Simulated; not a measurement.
## One crystal, many levels of theory: AlGaAs2 (zincblende [001] superlattice) (P-4m2)

Aim: the gap of AlGaAs2 (zincblende [001] superlattice) (P-4m2) at several levels of theory on one structure, with the time that each takes.

Method: density functionals, hybrids and G0W0, plane waves, PAW.

Most raw output is cut from this account.

The structure was built from a prototype and need not be the compound's stable phase.

## Step 1: Starting point

Symmetry: P-4m2, No. 115, tetragonal system. Conventional cell: a = 4.013 Å, b = 4.013 Å, c = 5.653 Å, α = 90.00°, β = 90.00°, γ = 90.00°. Nearest to Ga lie 4 As at 2.45 to 2.46 Å. As has 2 Al at 2.45 Å and 2 Ga at 2.45 Å nearest. Nearest to Al lie 4 As at 2.45 Å. It derives from GaAs. Farther neighbours are not listed.

The structure was relaxed with PBEsol. The runs that relaxed it are not among those shown. The default PAW set here is soft_2. Its files were made with PBE.

## Step 2: PBEsol on the 6×6×4 mesh

Levels along a band path and on the mesh show where this functional puts the band edges.

This step: DFT, PBEsol, plane waves, PAW.

The input, input.yaml:

```yaml
crystal:
  lattice:
    - [4.0128705491, 0.0, 0.0]
    - [0.0, 4.012877171, 0.0]
    - [0.0, 0.0, 5.6530816987]
  atoms:
    - { symbol: Ga, position: [0.0, 0.0, 0.1248676123] }
    - { symbol: As, position: [0.5, 0.0, 0.3750789282] }
    - { symbol: Al, position: [0.5, 0.5, 0.6248220763] }
    - { symbol: As, position: [0.0, 0.5, 0.8746038701] }
kpoints:
  mp_grid: { grid: [6, 6, 4] }
  band_path:
    path:
      - [[0.0, 0.0, 0.0], [0.5, 0.0, 0.0], [0.5, 0.5, 0.0], [0.0, 0.5, 0.0], [0.0, 0.0, 0.0], [0.0, 0.0, 0.5], [0.5, 0.0, 0.5], [0.5, 0.5, 0.5], [0.0, 0.5, 0.5], [0.0, 0.0, 0.5]]
      - [[0.5, 0.0, 0.0], [0.5, 0.0, 0.5]]
      - [[0.0, 0.5, 0.0], [0.0, 0.5, 0.5]]
      - [[0.5, 0.5, 0.0], [0.5, 0.5, 0.5]]
    npoints: 10
hamiltonian:
  xc: pbesol
scf:
  occupations: { method: fermi_dirac, width: 0.02 }
  n_extra_bands: 5
output:
  eigenvalues: true
  forces: true
  stress: true
  write_density: true
  write_potential: true
  elf: true
  volumetric_format: npy
```

On the command line:

```
$ dft run input.yaml --threads 3 --pin off --max-ram 92160MiB --backend cuda --events-out ev --progress --plain --runs-dir out --devices 1 --max-vram 13GiB  # rebuilt from the run's record
```

Elapsed: 6.6 s, on 1 × NVIDIA H100 80GB HBM3 (shared by 6 runs) with 3 threads of AMD EPYC 7R13 (Zen 3), shared host; peak memory 0.96 GiB; 5.8 s of CPU time.

This step gave:

```yaml
pressure: -7.81e-4 GPa
filled_bands: 23
gap: 1.009 eV
valence_top_at: Γ
conduction_bottom_at: Γ
least_direct_gap: 1.009 eV
```

Over mesh and path the gap is 1.009 eV, direct, at k = Γ.

## Step 3: PBEsol+SOC on the 6×6×4 mesh

This run has two-component orbitals with spin-orbit coupling.

This step: DFT, PBEsol with spin-orbit coupling, plane waves, PAW.

input.yaml, the sections that differ from step 2:

```yaml
kpoints:
  mp_grid: { grid: [6, 6, 4] }
  band_path:
    path:
      - [0.0, 0.0, 0.0]
      - [0.5, 0.0, 0.0]
      - [0.5, 0.5, 0.0]
      - [0.0, 0.5, 0.0]
      - [0.0, 0.0, 0.5]
      - [0.5, 0.0, 0.5]
      - [0.5, 0.5, 0.5]
      - [0.0, 0.5, 0.5]
    npoints: 1
scf:
  occupations: { method: fermi_dirac, width: 0.02 }
  n_extra_bands: 10
magnetization:
  noncollinear: true
  spin_orbit: true
output:
  eigenvalues: true
  forces: true
  stress: true
# crystal, hamiltonian: as in step 2
```

The job ended after 10 s (1 × NVIDIA H100 80GB HBM3 (shared by 6 runs) with 3 threads; peak memory 1 GiB; 17 s of CPU time).

This step gave:

* pressure: -0.006203 GPa
* gap: 0.9066 eV
* valence top at: Γ
* conduction bottom at: Γ
* least direct gap: 0.9066 eV

Over mesh and listed points the gap is 0.907 eV, direct, at k = Γ. PBEsol+SOC against PBEsol: 0.907 − 1.009 = −0.102 eV, with the same mesh, set of files (read in its fully relativistic form for the spin-orbit run) and cutoff, and both edges at the same k points. The spin-orbit run sees mesh and listed points alone, so its gap is an upper bound: the coupling can move an edge off these points, the more so as this crystal has no centre of inversion, and the change over the zone, its sign included where it is small, is not known.

## Step 4: HSE06 on the 4×4×4 mesh

HSE06 mixes in a quarter of exact exchange at short range.

This step: DFT, HSE06, plane waves, PAW.

input.yaml, as its differences from that of step 3:

```diff
@@ -11,3 +11,3 @@
 kpoints:
-  mp_grid: { grid: [6, 6, 4] }
+  mp_grid: { grid: [4, 4, 4] }
   band_path:
@@ -24,12 +24,11 @@
 hamiltonian:
-  xc: pbesol
+  xc: hse06
 scf:
-  occupations: { method: fermi_dirac, width: 0.02 }
-  n_extra_bands: 10
-magnetization:
-  noncollinear: true
-  spin_orbit: true
+  occupations: { method: fixed }
+  n_extra_bands: 5
 output:
   eigenvalues: true
-  forces: true
-  stress: true
+  write_density: true
+  write_potential: true
+  elf: true
+  volumetric_format: npy
```

Wall time 22 s (1 × NVIDIA H100 80GB HBM3 (shared by 6 runs) with 3 threads); peak memory 1.2 GiB.

Numbers from this step:

```
gap                     : 1.876 eV
valence top at          : Γ
conduction bottom at    : T
least direct gap        : 1.950 eV
exact-exchange fraction : 0.25
```

Over mesh and listed points the gap is 1.876 eV, from k = Γ to k = (0.000, 0.500, 0.500). The least direct gap found is 1.950 eV, at k = Γ. HSE06 against PBEsol: 1.876 − 1.009 = +0.867 eV. The runs also differ in mesh (6×6×4 and 4×4×4), and the conduction bottom lies at another k point, so how much of this comes from the functional alone is not known.

## Step 5: G0W0@PBEsol, 4×4×4 mesh, 271 empty bands, screening to 120 eV

G0W0 replaces the xc potential by a self-energy built once from the orbitals of the start. Levels are corrected in the window of bands that the input names, at points of the mesh.

This step: G0W0 on PBEsol, plane waves, PAW.

The input, input.yaml:

```yaml
crystal:
  lattice:
    - [4.0128705491, 0.0, 0.0]
    - [0.0, 4.012877171, 0.0]
    - [0.0, 0.0, 5.6530816987]
  atoms:
    - { symbol: Ga, position: [0.0, 0.0, 0.1248676123] }
    - { symbol: As, position: [0.5, 0.0, 0.3750789282] }
    - { symbol: Al, position: [0.5, 0.5, 0.6248220763] }
    - { symbol: As, position: [0.0, 0.5, 0.8746038701] }
kpoints:
  mp_grid: { grid: [4, 4, 4] }
hamiltonian:
  xc: pbesol
scf:
  occupations: { method: fixed }
gw:
  n_empty_bands: 271
  ecut_chi: 120.0
  qp_bands: [v2, c2]
  qp_kpoints: band_edges
  screening: { model: contour_deformation }
```

Run time: 23 s. Hardware: 1 × NVIDIA H100 80GB HBM3 (shared by 6 runs) with 3 threads; peak memory 1.6 GiB; 29 s of CPU time.

Numbers from this step:

```yaml
bands_summed: 294
rpa_eps_infinity_on_this_mesh_eigenvalues: 17.21, 20.60, 20.61
plane_waves_in_the_screening_matrix: 263
g0w0_gap_over_the_corrected_points: 1.772 eV
k_of_the_valence_top: 0, 0, 0
k_of_the_conduction_bottom: 0, -0.5, -0.5
starting_gap_on_the_mesh: 1.002 eV
z_at_the_valence_top: 0.7596
z_at_the_conduction_bottom: 0.7737
least_direct_g0w0_gap_over_the_corrected_points: 1.867 eV
```

Over 10 of 27 irreducible mesh points the G0W0 gap is 1.772 eV, from k = Γ to k = (0.000, -0.500, -0.500). The PBEsol gap of this run on the mesh is 1.002 eV. Other states bound it: the two that bound the G0W0 gap lie 1.012 eV apart in PBEsol, so state for state the correction is 1.772 − 1.012 = +0.760 eV, while gap against gap it is 1.772 − 1.002 = +0.770 eV.

## Step 6: All levels together

Each gap is the least one over the points named; times are wall times on shared hosts, not benchmarks. A G0W0 time includes the run's own self-consistent start. Runs with listed points see these and the mesh alone, so an edge that moves elsewhere is missed. Rows marked * are further runs, not shown as steps, whose inputs differ from the G0W0 step on the same start in the columns given; solver thresholds can differ too. Symmetry makes (0.000, 0.500, 0.500) and (0.000, -0.500, -0.500) one point.

| level | mesh | files, cutoff | bands summed, screening | points | gap (eV) | valence top | conduction bottom | least direct gap (eV) | time |
| --- | --- | --- | --- | --- | --- | --- | --- | --- | --- |
| PBEsol | 6×6×4 | soft_2 PAW, 420 eV | - | mesh and path | 1.009 | Γ | Γ | 1.009 | 6.6 s |
| PBEsol+SOC | 6×6×4 | soft_2 PAW, 420 eV | - | mesh and listed points | 0.907 | Γ | Γ | 0.907 | 10 s |
| HSE06 | 4×4×4 | soft_2 PAW, 420 eV | - | mesh and listed points | 1.876 | Γ | (0.000, 0.500, 0.500) | 1.950 | 22 s |
| G0W0@PBEsol* | 4×4×4 | soft_2 PAW, 420 eV | 91, 48 eV | 12 of 27 irreducible mesh points | 1.616 | Γ | (-0.500, -0.500, 0.000) | 1.664 | 14 s |
| G0W0@PBEsol | 4×4×4 | soft_2 PAW, 420 eV | 294, 120 eV | 10 of 27 irreducible mesh points | 1.772 | Γ | (0.000, -0.500, -0.500) | 1.867 | 23 s |

## Step 7: What came out

| Quantity | Value |
| --- | --- |
| PBEsol, over mesh and path | 1.009 eV |
| PBEsol+SOC, over mesh and listed points | 0.907 eV |
| HSE06, over mesh and listed points | 1.876 eV |
| G0W0@PBEsol (294 bands, 4×4×4), over 10 of 27 irreducible mesh points | 1.772 eV |
| known limits | finite bands, screening cutoff and k mesh; no spin-orbit coupling in G0W0; d shells not analysed |

**Reading.** The rows run from 0.907 eV (PBEsol+SOC) to 1.876 eV (HSE06). They differ in mesh, bands and screening cutoff of G0W0 and the points over which the gap was sought as well as in level, so only pairs that share these are like for like. PBEsol+SOC against PBEsol: 0.907 − 1.009 = −0.102 eV, with the same mesh, set of files (read in its fully relativistic form for the spin-orbit run) and cutoff, and both edges at the same k points. The spin-orbit run sees mesh and listed points alone, so its gap is an upper bound: the coupling can move an edge off these points, the more so as this crystal has no centre of inversion, and the change over the zone, its sign included where it is small, is not known. G0W0@PBEsol (294 bands, 4×4×4) moves the gap of its own start on the mesh by 1.772 − 1.002 = +0.770 eV, with other states at the edges (they lie 1.012 eV apart at the start). Both edges that PBEsol shows over mesh and path lie at k points where levels were corrected. G0W0 has the conduction bottom at another k point than that. Levels at other points were not corrected, so a lower G0W0 gap elsewhere in the zone is not ruled out. What spin-orbit coupling does to the G0W0 levels was not computed, so no sum with the G0W0 gap is formed. For G0W0@PBEsol: from 91 bands and 48 eV to 294 bands and 120 eV the gap moves by 1.772 − 1.616 = +0.156 eV; bands and screening cutoff rise together, so their parts are not told apart. The states that bound the gap change along the series, so no limit is drawn and it is not known. The G0W0 runs are scalar-relativistic. One-shot GW is known to converge slowly in bands for compounds with shallow d shells. The cell holds Ga; the filling of the d shell and its place against the gap were not analysed here. No pair of G0W0 runs that differ in the mesh alone is shown (4×4×4 is a supercell whose nearest images lie 16 Å apart), so the error from the mesh is not known here. G0W0 is shown with one set of atomic data (soft_2 PAW), so the error from the files is not known here.

[Paths, hosts, dates, memory and timing lines, banners, echoed tables and standing remarks are left out of the program output.]

[Logs are printed without paths, hosts, clocks, repeated set-up lines and the standing remarks that a program may print on its own settings, such as how far it seeks lower states.]

[Runs of the session that timed out or met a known fault of the program may be left out.]

[Cells called generated may have been cut or substituted from an entry of the Crystallography Open Database or the Materials Project.]

[Hosts, paths, dates, database ids (printed as entryN), source tags and the programs' standing remarks are cut or masked in the printed files.]

[Where an RPA ε∞ is given, it is that of the G0W0 mesh and is not shown converged in it. Names of k-points follow the symmetry that the program found, which can be lower than the space group named. Band edges on a path are those of the sampled points; other points can move an edge, and change direct to indirect where valleys lie close.]

[Hybrid gaps are those of their k-mesh and are not shown converged in it.]
